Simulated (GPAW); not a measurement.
Computed results, one entry a study.

```
! title: OH/Ni(111): work function by functional and basis
! method: GPAW, PAW setups; slab in vacuum (and 2 further levels or steps)
! program: GPAW 26.7.0
! settings of one run: mode pw, cutoff 500 eV, PBE, k mesh (14, 14), fermi-dirac smearing, smearing width 0.1 eV, nbands 160, dipole on, probe 4.8 Å, collinear spin, starting moments 0.7 0.7 0.7 0.7 0 0 μB
! cost: 10 runs, 9.5 h in all on 1 thread of Arm Neoverse N1, shared host (the runs of this entry)
! notes: A step this large can push the bands of the two faces into overlap; where that closed the gap, the step is pinned by the semilocal gap, which is too small. One magnetic start was tried; another order may lie lower. The in-plane lattice was kept as typed, which isn’t the functional’s own and leaves some strain; spin-orbit coupling and temperature are left out.
! work function, upper and lower face: 2.017 and 5.109 eV
! dipole along the normal: 0.0918 e Å
CELL_PARAMETERS angstrom
2.48902 0.00000 0.00000
1.24451 2.15555 0.00000
0.00000 0.00000 22.97682
ATOMIC_POSITIONS crystal
Ni 0.00000 0.00000 0.30465
Ni 0.33333 0.33333 0.39310
Ni 0.66667 0.66666 0.48211
Ni 0.00000 0.00000 0.57014
O 0.00000 0.00000 0.64940
H 0.00000 0.00000 0.69145
```

[Logs are printed without paths, hosts, clocks, repeated set-up lines and the standing remarks that a program may print on its own settings, such as how far it seeks lower states.]

[Hosts, paths, dates, database ids (printed as entryN), source tags and the programs' standing remarks are cut or masked in the printed files.]
